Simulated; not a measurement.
# Calculated records

```
! title: 4-layer 1T-VO2 (AA) in a perpendicular field
! method: plane-wave DFT, PBE-D3(BJ), built-in PAW (and 2 further levels or steps)
! program: unnamed code
! settings of one run: cutoff 420 eV, 18×18×1 k-mesh, smearing width 0.02585 eV, collinear spin, 4 layers, stack 4-layer 1T-VO2 (AA), PAW set soft 2, starting moments -0.01 0.78 -0.01 -0.01 0.78 -0.01 -0.01 0.78 -0.01 -0.01 0.78 -0.01 μB
! cost: 11 runs, 20 min in all on 4 threads of Arm Neoverse V2, shared host (the runs of this entry)
! notes: The run is spin-polarised, with a total moment of 4.00 μB a cell (absolute 4.36). The program’s warnings: xc potential rough in thin density. There is no gap over 0.03 eV, with or without the field. For an open d or f shell that can be the fault of a semilocal functional without a Hubbard term.
! gap without field: none
! work function, upper face: 6.55 eV
! equivalent conductor thickness, atoms held: 16.8 Å
! equivalent conductor thickness, atoms relaxed: 17.0 Å
CELL_PARAMETERS angstrom
2.86728 0.00000 0.00000
-1.43364 2.48314 0.00000
0.00000 0.00000 33.69799
ATOMIC_POSITIONS crystal
O 0.66667 0.33333 0.26708
V 0.00000 0.00000 0.29686
O 0.33333 0.66667 0.32653
O 0.66667 0.33333 0.40273
V 0.00000 0.00000 0.43241
O 0.33333 0.66667 0.46207
O 0.66667 0.33333 0.53793
V 0.00000 0.00000 0.56759
O 0.33333 0.66667 0.59727
O 0.66667 0.33333 0.67347
V 0.00000 0.00000 0.70314
O 0.33333 0.66667 0.73292
```

[Logs are printed without paths, hosts, clocks, repeated set-up lines and the standing remarks that a program may print on its own settings, such as how far it seeks lower states.]

[Hosts, paths, dates, database ids (printed as entryN), source tags and the programs' standing remarks are cut or masked in the printed files.]

[Maps of the electrostatic potential energy from the program leave out the sawtooth potential of an applied field or a dipole correction, so their vacuum need not be flat; planar profiles and work functions include it.]
